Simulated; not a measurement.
**Sr2CuTe2Cl: complex band structure**

Wanted: the relaxed cell of Sr2CuTe2Cl, its band edges and its decay constants. It is built by putting Te for O, Sr for Ba in the Ba2CuClO2 structure of space group R-3m, with the volume rescaled by atomic radii. The parent structure comes from the Materials Project.

Calculated with an electronic-structure code; r2SCAN DFT, plane waves, PAW files, in the first sound run; inputs show where later runs differ.

This is a report of a sequence of runs, with most program output left out.

The structure was built from a prototype and need not be the compound's stable phase.

### 1. Set-up

The structure is trigonal, space group R-3m (No. 166). Conventional cell: a = 4.551 Å, b = 4.551 Å, c = 30.292 Å, α = 90.00°, β = 90.00°, γ = 120.00°. Nearest to Sr lie 3 Te at 2.74 Å and 3 Cl at 3.54 Å. Nearest to Cu lie 2 Te at 1.91 Å. Nearest to Cl lie 6 Sr at 3.54 Å. Nearest to Te lie 1 Cu at 1.91 Å and 3 Sr at 2.74 Å. It derives from Ba2CuClO2. Te for O, Sr for Ba in the Ba2CuClO2 structure of space group R-3m. Farther neighbours and most contacts between anions are not listed.

### 2. Cell and atoms at rest

The substituted atoms don't fit the parent's cell, so cell and atoms relax together. A small smearing keeps the run stable in case the gap closes on the way.

input.yaml reads:

```yaml
crystal:
  lattice:
    - [2.275323193, 1.313658458, 10.0974070157]
    - [-2.275323193, 1.313658458, 10.0974070157]
    - [0.0, -2.6273169159, 10.0974070157]
  atoms:
    - { symbol: Sr, position: [0.254866, 0.254866, 0.254866] }
    - { symbol: Sr, position: [0.745134, 0.745134, 0.745134] }
    - { symbol: Cu, position: [0.5, 0.5, 0.5] }
    - { symbol: Cl, position: [0.0, 0.0, 0.0] }
    - { symbol: Te, position: [0.436984, 0.436984, 0.436984] }
    - { symbol: Te, position: [0.563016, 0.563016, 0.563016] }
kpoints:
  mp_grid: { grid: [6, 6, 6] }
scf:
  occupations: { method: gaussian, width: 0.03 }
hamiltonian:
  xc: r2scan
output:
  forces: true
  stress: true
relax:
  f_tol: 0.02
  max_steps: 60
  cell: {}
```

Run with:

```
$ dft run input.yaml --threads 2 --pin off --max-ram 4096MiB --backend cpu --events-out ev --progress --plain --runs-dir out
```

The job ended after 5.5 min (2 threads of Arm Neoverse V2, shared host; peak memory 1.2 GiB).

Step by step:

```csv
step,energy less that of the first step (eV),largest force component (eV/Å),pressure (GPa),volume (Å³)
1,0.0000,11.8992,30.78,181.09
2,-5.7605,2.5313,13.56,200.06
3,-7.7064,1.4202,6.44,218.78
4,-8.4870,0.8438,2.49,230.20
5,-8.6617,0.6193,0.29,235.76
6,-8.6945,0.3031,0.21,237.60
7,-8.7092,0.0174,-0.20,241.44
8,-8.7129,0.0199,-0.12,240.29
9,-8.7180,0.0428,0.05,237.85
10,-8.7207,0.0297,0.08,237.08
11,-8.7336,0.0721,0.08,235.68
12,-8.7547,0.2007,0.27,233.48
13,-8.7011,0.3192,0.46,233.76
14,-8.7535,0.0681,-0.42,237.99
15,-8.7597,0.0236,0.08,234.44
16,-8.7627,0.0018,0.02,234.95
17,-8.7628,0.0039,0.02,235.05
18*,-8.7756,0.0030,0.04,235.05
```

Relaxation steps marked * repeat the geometry before them on a plane-wave basis chosen anew for their cell, so energy and pressure can jump there. Relaxation steps 13, 14 were tried and not accepted.

Forces are held to the 12 operations that the run works with; a distortion that breaks them can't arise in this run.

```
     cell as run  before  after   change
           a (Å)  10.434  9.854   -5.6 %
           b (Å)  10.434  9.854   -5.6 %
           c (Å)  10.434  9.854   -5.6 %
           α (°)   25.19  31.73  +26.0 %
           β (°)   25.19  31.73  +26.0 %
           γ (°)   25.19  31.73  +26.0 %
volume (Å³/atom)   30.18  39.17  +29.8 %
```

The atoms that moved most (Å, as changes of fractional coordinates times the final cell):

```
atom     dx     dy      dz  length
 Sr1  0.000  0.000   0.855   0.855
 Sr2  0.000  0.000  -0.855   0.855
 Te6  0.000  0.000   0.642   0.642
 Te5  0.000  0.000  -0.642   0.642
```

Final coordinates:

```xyz
6
Lattice="2.6939 1.5553 9.3500 -2.6939 1.5553 9.3500 0.0000 -3.1106 9.3500" Properties=species:S:1:pos:R:3 pbc="T T T"
Sr    0.0000    0.0000    8.0043
Sr    0.0000    0.0000   20.0458
Cu    0.0000    0.0000   14.0250
Cl    0.0000    0.0000    0.0000
Te    0.0000    0.0000   11.6157
Te    0.0000    0.0000   16.4344
```

Numbers from this step:

- free energy: -28823.0351 eV
- Fermi energy: 5.465 eV
- pressure: 0.03673 GPa

The largest force component on a free atom ends at 0.0030 eV/Å.

### 3. The bulk crystal and its band edges

The energy window and the wavevectors of the next steps follow from the band edges, so these are searched first, off the mesh as well.

input.yaml reads:

```yaml
crystal:
  lattice:
    - [2.69388185, 1.5553134113, 9.3500178679]
    - [-2.69388185, 1.5553134113, 9.3500178679]
    - [0.0, -3.1106268225, 9.3500178679]
  atoms:
    - { symbol: Sr, position: [0.2853567431, 0.2853567431, 0.2853567431] }
    - { symbol: Sr, position: [0.7146432569, 0.7146432569, 0.7146432569] }
    - { symbol: Cu, position: [0.5, 0.5, 0.5] }
    - { symbol: Cl, position: [0.0, 0.0, 0.0] }
    - { symbol: Te, position: [0.4141051719, 0.4141051719, 0.4141051719] }
    - { symbol: Te, position: [0.5858948281, 0.5858948281, 0.5858948281] }
kpoints:
  mp_grid: { grid: [6, 6, 6] }
  band_path: { path: [VBM, CBM], npoints: 30 }
scf:
  occupations: { method: fixed }
hamiltonian:
  xc: r2scan
output:
  eigenvalues: true
  write_potential: true
  write_density: true
  volumetric_format: npy
  elf: true
```

It took 69 s on 2 threads; peak memory 1.1 GiB.

Numbers from this step:

```yaml
fermi_energy: 4.164 eV
gap_on_the_k_mesh: 2.603 eV
gap_on_path: 2.603 eV, by band count; negative where bands overlap
direct_gap_on_path: 2.843 eV
edge_places_on_path: 0, 0.6826 1/A along the path
```

Electronic bands along the path, in eV, zero at the Fermi level (highest filled level under fixed occupations); v1 is the highest filled band, c1 the lowest empty one:

```
  point     v4     v3     v2     v1    c1    c2    c3    c4
    VBM  -0.67  -0.56  -0.15   0.00  2.97  3.65  3.86  3.93
halfway  -0.68  -0.68  -0.16  -0.10  3.09  3.52  3.69  4.21
    CBM  -0.69  -0.69  -0.24  -0.24  2.60  3.49  3.49  4.69
```

Valence density in the ac plane of the cell as run, not the conventional one, at fractional y = 0.000, with atoms of Cl within 0.2 Å of it. It is the smooth field of the valence electrons, not physical close to the nuclei.

Values in e/Å³, 13 rows by 16 columns, each cell a mean:
```
1.1 1.5 0.5 0.1 0.0 0.0 0.0 0.0 0.0 0.0 0.0 0.0 0.0 0.0 0.2 1.0
0.6 1.3 1.1 0.3 0.1 0.0 0.0 0.0 0.0 0.0 0.0 0.0 0.0 0.0 0.0 0.1
0.0 0.2 0.5 0.3 0.1 0.0 0.0 0.0 0.0 0.0 0.0 0.0 0.0 0.0 0.0 0.0
0.0 0.0 0.1 0.1 0.1 0.1 0.1 0.1 0.1 0.0 0.0 0.0 0.0 0.0 0.0 0.0
0.0 0.0 0.0 0.0 0.1 0.0 0.0 0.1 0.1 0.1 0.1 0.0 0.0 0.0 0.0 0.0
0.0 0.0 0.0 0.0 0.1 0.1 0.0 0.0 0.1 0.1 0.1 0.1 0.0 0.0 0.0 0.0
0.0 0.0 0.0 0.0 0.1 0.1 0.1 0.0 0.0 0.1 0.1 0.1 0.0 0.0 0.0 0.0
0.0 0.0 0.0 0.0 0.0 0.1 0.2 0.1 0.0 0.0 0.0 0.1 0.1 0.0 0.0 0.0
0.0 0.0 0.0 0.0 0.0 0.0 0.1 0.1 0.1 0.0 0.0 0.1 0.1 0.0 0.0 0.0
0.0 0.0 0.0 0.0 0.0 0.0 0.0 0.1 0.1 0.1 0.0 0.1 0.2 0.1 0.1 0.0
0.0 0.0 0.0 0.0 0.0 0.0 0.0 0.0 0.0 0.0 0.0 0.1 0.3 0.6 0.5 0.1
0.3 0.0 0.0 0.0 0.0 0.0 0.0 0.0 0.0 0.0 0.0 0.0 0.1 0.7 1.6 1.2
1.1 0.5 0.1 0.0 0.0 0.0 0.0 0.0 0.0 0.0 0.0 0.0 0.0 0.2 1.1 1.0
```
Columns run along a (9.9 Å), rows up along c (9.9 Å). Atoms in or near the plane, at fractional coordinates: Cl at (0.00, 0.00).

Electrostatic potential energy in the ac plane of the cell as run, not the conventional one, at fractional y = 0.000, with atoms of Cl within 0.2 Å of it. With pseudopotentials it is smooth inside the atoms' cores, unlike the true potential.

Ten even steps from '_' (-22 eV) to '@' (10 eV), each cell a mean:
```
______++@@@@@@@@@@@@@@@@@@@@@@@@@@@@@@@@@@@@@@@@@@@@++__
______..**@@@@@@@@@@@@@@@@@@@@@@@@@@@@@@@@@@@@@@@@@@@@++
##::____--%%@@@@@@@@@@@@@@@@@@@@@@@@@@@@@@@@@@@@@@@@@@@@
@@%%**--==##%%@@@@@@@@@@@@@@@@@@@@@@@@@@@@@@@@@@@@@@@@@@
@@@@@@%%##%%%%@@@@@@@@%%@@@@@@@@@@@@@@@@@@@@@@@@@@@@@@@@
@@@@@@@@@@@@@@@@@@@@%%%%%%%%%%@@@@@@@@@@@@@@@@@@@@@@@@@@
@@@@@@@@@@@@@@@@@@@@%%%%%%%%%%%%@@@@@@@@@@@@@@@@@@@@@@@@
@@@@@@@@@@@@@@@@@@@@@@%%%%####%%%%%%@@@@@@@@@@@@@@@@@@@@
@@@@@@@@@@@@%%%%@@@@@@%%%%%%######%%%%@@@@@@@@@@@@@@@@@@
@@@@@@@@@@@@%%%%%%%%%%%%%%%%########%%%%@@@@@@@@@@@@@@@@
@@@@@@@@@@@@%%%%%%%%%%%%%%%%%%########%%%%@@@@@@@@@@@@@@
@@@@@@@@@@@@%%%%%%####%%%%%%%%%%%%####%%%%%%@@@@@@@@@@@@
@@@@@@@@@@@@@@%%%%########%%%%%%%%%%%%%%%%%%@@@@@@@@@@@@
@@@@@@@@@@@@@@@@%%%%########%%%%%%%%%%%%%%%%%%@@@@@@@@@@
@@@@@@@@@@@@@@@@@@%%%%######%%%%%%%%%%%%%%%%%%@@@@@@@@@@
@@@@@@@@@@@@@@@@@@@@%%%%######%%%%%%@@@@@@@@@@@@@@@@@@@@
@@@@@@@@@@@@@@@@@@@@@@%%%%%%%%%%%%%%@@@@@@@@@@@@@@@@@@@@
@@@@@@@@@@@@@@@@@@@@@@@@@@%%%%%%%%%%@@@@@@@@@@@@@@@@@@@@
@@@@@@@@@@@@@@@@@@@@@@@@@@@@@@%%%%%%@@@@@@@@%%%%@@@@@@@@
@@@@@@@@@@@@@@@@@@@@@@@@@@@@@@@@@@@@@@@@@@@@%%****%%@@@@
@@@@@@@@@@@@@@@@@@@@@@@@@@@@@@@@@@@@@@@@@@@@%%++..::++%%
##@@@@@@@@@@@@@@@@@@@@@@@@@@@@@@@@@@@@@@@@@@@@##..____::
__**@@@@@@@@@@@@@@@@@@@@@@@@@@@@@@@@@@@@@@@@@@@@++______
____++@@@@@@@@@@@@@@@@@@@@@@@@@@@@@@@@@@@@@@@@@@@@==____
```
Columns run along a (9.9 Å; values clipped at the 3rd and 97th percentile), rows up along c (9.9 Å). Atoms in or near the plane, at fractional coordinates: Cl at (0.00, 0.00).

ELF in the ac plane of the cell as run, not the conventional one, at fractional y = 0.000, with atoms of Cl within 0.2 Å of it. It is the smooth field of the valence electrons, not physical close to the nuclei.

Ten even steps from '_' (0.01) to '@' (0.86), each cell a mean:
```
++**@@@@##--____________________________________==%%@@@@
@@%%%%@@@@##::____________________________________--%%@@
@@@@@@@@@@@@++..____________________________________--##
++%%@@@@@@@@%%==________....__________________________::
..--##%%@@@@%%**::______........________________________
____..==**####**--________..........____________________
________..--==++--..______......::::..__________________
______________......________......::::..________________
____________________________........::::..______________
______________________________........::::..____________
________......__________________..............__________
__________..........______________..............________
__________..............________________........________
____________..::..........____________________..________
______________..::::........____________________________
______________....::::........__________________________
________________....::::......________::--::..__________
____________________..::::....________::++****==::______
______________________..........______..++##%%%%##++::__
..________________________......________--##@@@@@@@@##==
**::____________________________________..++%%@@@@@@@@%%
@@##::____________________________________::##@@@@@@@@@@
@@@@##--____________________________________--##@@@@####
++@@@@%%--____________________________________==%%@@%%==
```
Columns run along a (9.9 Å), rows up along c (9.9 Å). Atoms in or near the plane, at fractional coordinates: Cl at (0.00, 0.00).

The searched edges give 2.60 eV, as on the mesh.

### 4. Complex bands

This step: r2SCAN DFT, plane waves, PAW files; complex bands by layer matching along the plane's normal.

The same crystal is laid in a cell whose first two vectors span the (001) plane (indices of the standard conventional cell, whose axes can be ordered otherwise than in the bulk input). At fixed energy and wavevector in the plane the solver finds all kz, real and complex. A few wavevectors are listed, (0, 0), (0, -0.5) and (0.5, 0) in units of the plane's reciprocal vectors; the slowest state needn't be among them.

input.yaml reads:

```yaml
crystal:
  lattice:
    - [5.3877637, 0.0, 0.0]
    - [2.69388185, 4.665940234, 0.0]
    - [2.69388185, 1.555313411, 9.350017868]
  atoms:
    - { symbol: Sr, position: [0.7146432569, 0.7146432569, 0.8560702293] }
    - { symbol: Sr, position: [0.2853567431, 0.2853567431, 0.1439297707] }
    - { symbol: Cu, position: [0.5, 0.5, 0.5] }
    - { symbol: Cl, position: [0.0, 0.0, 0.0] }
    - { symbol: Te, position: [0.5858948281, 0.5858948281, 0.2423155157] }
    - { symbol: Te, position: [0.4141051719, 0.4141051719, 0.7576844843] }
kpoints:
  mp_grid: { grid: [6, 6, 6] }
scf:
  occupations: { method: fixed }
hamiltonian:
  xc: r2scan
output:
  eigenvalues: true
  transmission:
    leads: [[0, 0]]
    kpoints: [[0.0, 0.0], [0.0, -0.5], [0.5, 0.0]]
    e_range: [-1.0, 3.6]
    de: 0.08
```

Wall time 2.8 min (2 threads); peak memory 1.4 GiB; 4.7 min of CPU time.

This step gave:

| Property | Result |
| --- | --- |
| level to which the leads are filled | 1.301 eV from the Fermi level |
| decay constant at the filling level, zone centre | 0.2667 Å⁻¹ |
| decay constant at the filling level, slowest listed point | 0.2667 Å⁻¹ |

K parallel (0, 0); values up to 1.5 1/Å, a degenerate pair printed once or twice; energies at which all values exceed this have no row. Im kz of the slowest decaying states against energy, zero at the highest filled level on the SCF mesh:

```
energy (eV)  decay 1 (Å⁻¹)  decay 2 (Å⁻¹)  decay 3 (Å⁻¹)  decay 4 (Å⁻¹)
      -1.00          0.200          0.381          0.972           1.01
      -0.76         0.0928          0.246          0.272          0.837
      -0.52          0.140          0.271          0.425          0.923
      -0.28         0.0743          0.288          0.479          0.940
      -0.12          0.296          0.502          0.932           1.05
      -0.04          0.299          0.511          0.928           1.06
       0.12          0.181          0.303          0.527          0.920
       0.36          0.273          0.304          0.547          0.907
       0.60          0.301          0.324          0.564          0.894
       0.84          0.294          0.357          0.580          0.880
       1.08          0.282          0.378          0.597          0.866
       1.24          0.272          0.388          0.609          0.857
       1.48          0.254          0.395          0.631          0.844
       1.72          0.231          0.396          0.664          0.835
       1.96          0.201          0.390          0.729          0.840
       2.20          0.162          0.378          0.795          0.887
       2.44          0.105          0.358          0.706          0.849
       2.68          0.329          0.655          0.812           1.17
       2.84          0.302          0.597          0.655          0.787
       3.08          0.239          0.520          0.650          0.750
       3.32         0.0700          0.458          0.629          0.711
       3.56          0.132          0.396          0.601          0.671
```

K parallel (0, -0.5); values up to 1.5 1/Å, a degenerate pair printed once or twice; energies at which all values exceed this have no row. Im kz of the slowest decaying states against energy, zero at the highest filled level on the SCF mesh:

| energy (eV) | decay 1 (Å⁻¹) | decay 2 (Å⁻¹) | decay 3 (Å⁻¹) | decay 4 (Å⁻¹) |
| --- | --- | --- | --- | --- |
| -1.00 | 0.0875 | 0.142 | 0.759 | 1.09 |
| -0.76 | 0.116 | 0.150 | 0.169 | 0.675 |
| -0.52 | 0.105 | 0.195 | 0.249 | 0.715 |
| -0.28 | 0.164 | 0.389 | 0.613 | 0.770 |
| -0.12 | 0.0763 | 0.376 | 0.643 | 0.794 |
| -0.04 | 0.146 | 0.377 | 0.650 | 0.802 |
| 0.12 | 0.198 | 0.219 | 0.381 | 0.662 |
| 0.36 | 0.282 | 0.310 | 0.389 | 0.677 |
| 0.60 | 0.321 | 0.373 | 0.395 | 0.700 |
| 0.84 | 0.347 | 0.397 | 0.418 | 0.758 |
| 1.08 | 0.361 | 0.395 | 0.453 | 0.732 |
| 1.24 | 0.366 | 0.391 | 0.473 | 0.699 |
| 1.48 | 0.366 | 0.380 | 0.499 | 0.662 |
| 1.72 | 0.359 | 0.365 | 0.524 | 0.632 |
| 1.96 | 0.342 | 0.343 | 0.551 | 0.605 |
| 2.20 | 0.315 | 0.317 | 0.580 | 0.584 |
| 2.44 | 0.277 | 0.280 | 0.555 | 0.624 |
| 2.68 | 0.223 | 0.224 | 0.530 | 0.564 |
| 2.84 | 0.162 | 0.167 | 0.510 | 0.511 |
| 3.08 | 0.0899 | 0.425 | 0.432 | 0.547 |
| 3.32 | 0.0945 | 0.348 | 0.370 | 0.543 |
| 3.56 | 0.0683 | 0.240 | 0.317 | 0.530 |

K parallel (0.5, 0); values up to 1.5 1/Å, a degenerate pair printed once or twice; energies at which all values exceed this have no row. The Im kz of the slowest decaying states by energy, zero at the highest filled level on the SCF mesh:

```
energy (eV)  decay 1 (Å⁻¹)  decay 2 (Å⁻¹)  decay 3 (Å⁻¹)  decay 4 (Å⁻¹)
      -1.00         0.0875          0.142          0.759           1.09
      -0.84          0.102          0.118          0.175          0.718
      -0.60         0.0299          0.145          0.189          0.651
      -0.44         0.0547          0.194          0.507          0.700
      -0.28          0.164          0.389          0.613          0.770
      -0.12         0.0763          0.376          0.643          0.794
      -0.04          0.146          0.377          0.650          0.802
       0.12          0.198          0.219          0.381          0.662
       0.28          0.264          0.281          0.387          0.672
       0.44          0.297          0.334          0.392          0.683
       0.68          0.331          0.390          0.396          0.712
       0.84          0.347          0.397          0.418          0.758
       1.00          0.358          0.396          0.442          0.756
       1.16          0.364          0.393          0.463          0.714
       1.40          0.367          0.384          0.491          0.673
       1.56          0.365          0.376          0.508          0.652
       1.72          0.359          0.365          0.524          0.632
       1.88          0.349          0.351          0.542          0.614
       2.12          0.325          0.327          0.572          0.588
       2.28          0.304          0.306          0.572          0.596
       2.44          0.277          0.280          0.555          0.624
       2.68          0.223          0.224          0.530          0.564
       2.84          0.162          0.167          0.510          0.511
       3.00          0.446          0.458          0.545          0.700
       3.16          0.108          0.405          0.406          0.547
       3.40         0.0633          0.317          0.352          0.540
       3.56         0.0683          0.240          0.317          0.530
```

At the listed wavevectors the last open channel is at -0.04 eV and the next at +2.68 eV on the grid. At +1.32 eV, the grid energy nearest the filling level (the middle of the gap on the SCF mesh), the slowest state at the listed wavevectors decays with κ = 0.267 Å⁻¹, its amplitude falling by e over 3.7 Å. Through 1 nm of this crystal that state's transmission falls by exp(−2 × 0.267 Å⁻¹ × 10 Å) = 0.0048.

### 5. Summary of results

```yaml
band_gap: 2.60 eV
least_decay_constant_at_mid_gap_normal_to_001: 0.267 Å⁻¹
```

In words: With r2SCAN, the slowest decay at the wavevectors tried is κ = 0.267 Å⁻¹, normal to (001). Through such a film the transmission near mid-gap falls as exp(−2κd), a factor of ten every 4.3 Å. A free electron under a barrier of half the gap would need a mass of 0.21 mₑ to decay at this rate. The compound is made up by substitution; its stability against other phases and against distortions of the cell's symmetry was not tested. r2SCAN still narrows gaps, if less than LDA and GGA do, while spin-orbit coupling, left out here, narrows them in compounds of heavy elements, so the error in κ can go either way.

[Logs are printed without paths, hosts, clocks, repeated set-up lines and the standing remarks that a program may print on its own settings, such as how far it seeks lower states.]

[Hosts, paths, dates, database ids (printed as entryN), source tags and the programs' standing remarks are cut or masked in the printed files.]

[New means built here by substitution; the compound itself may be known and measured.]
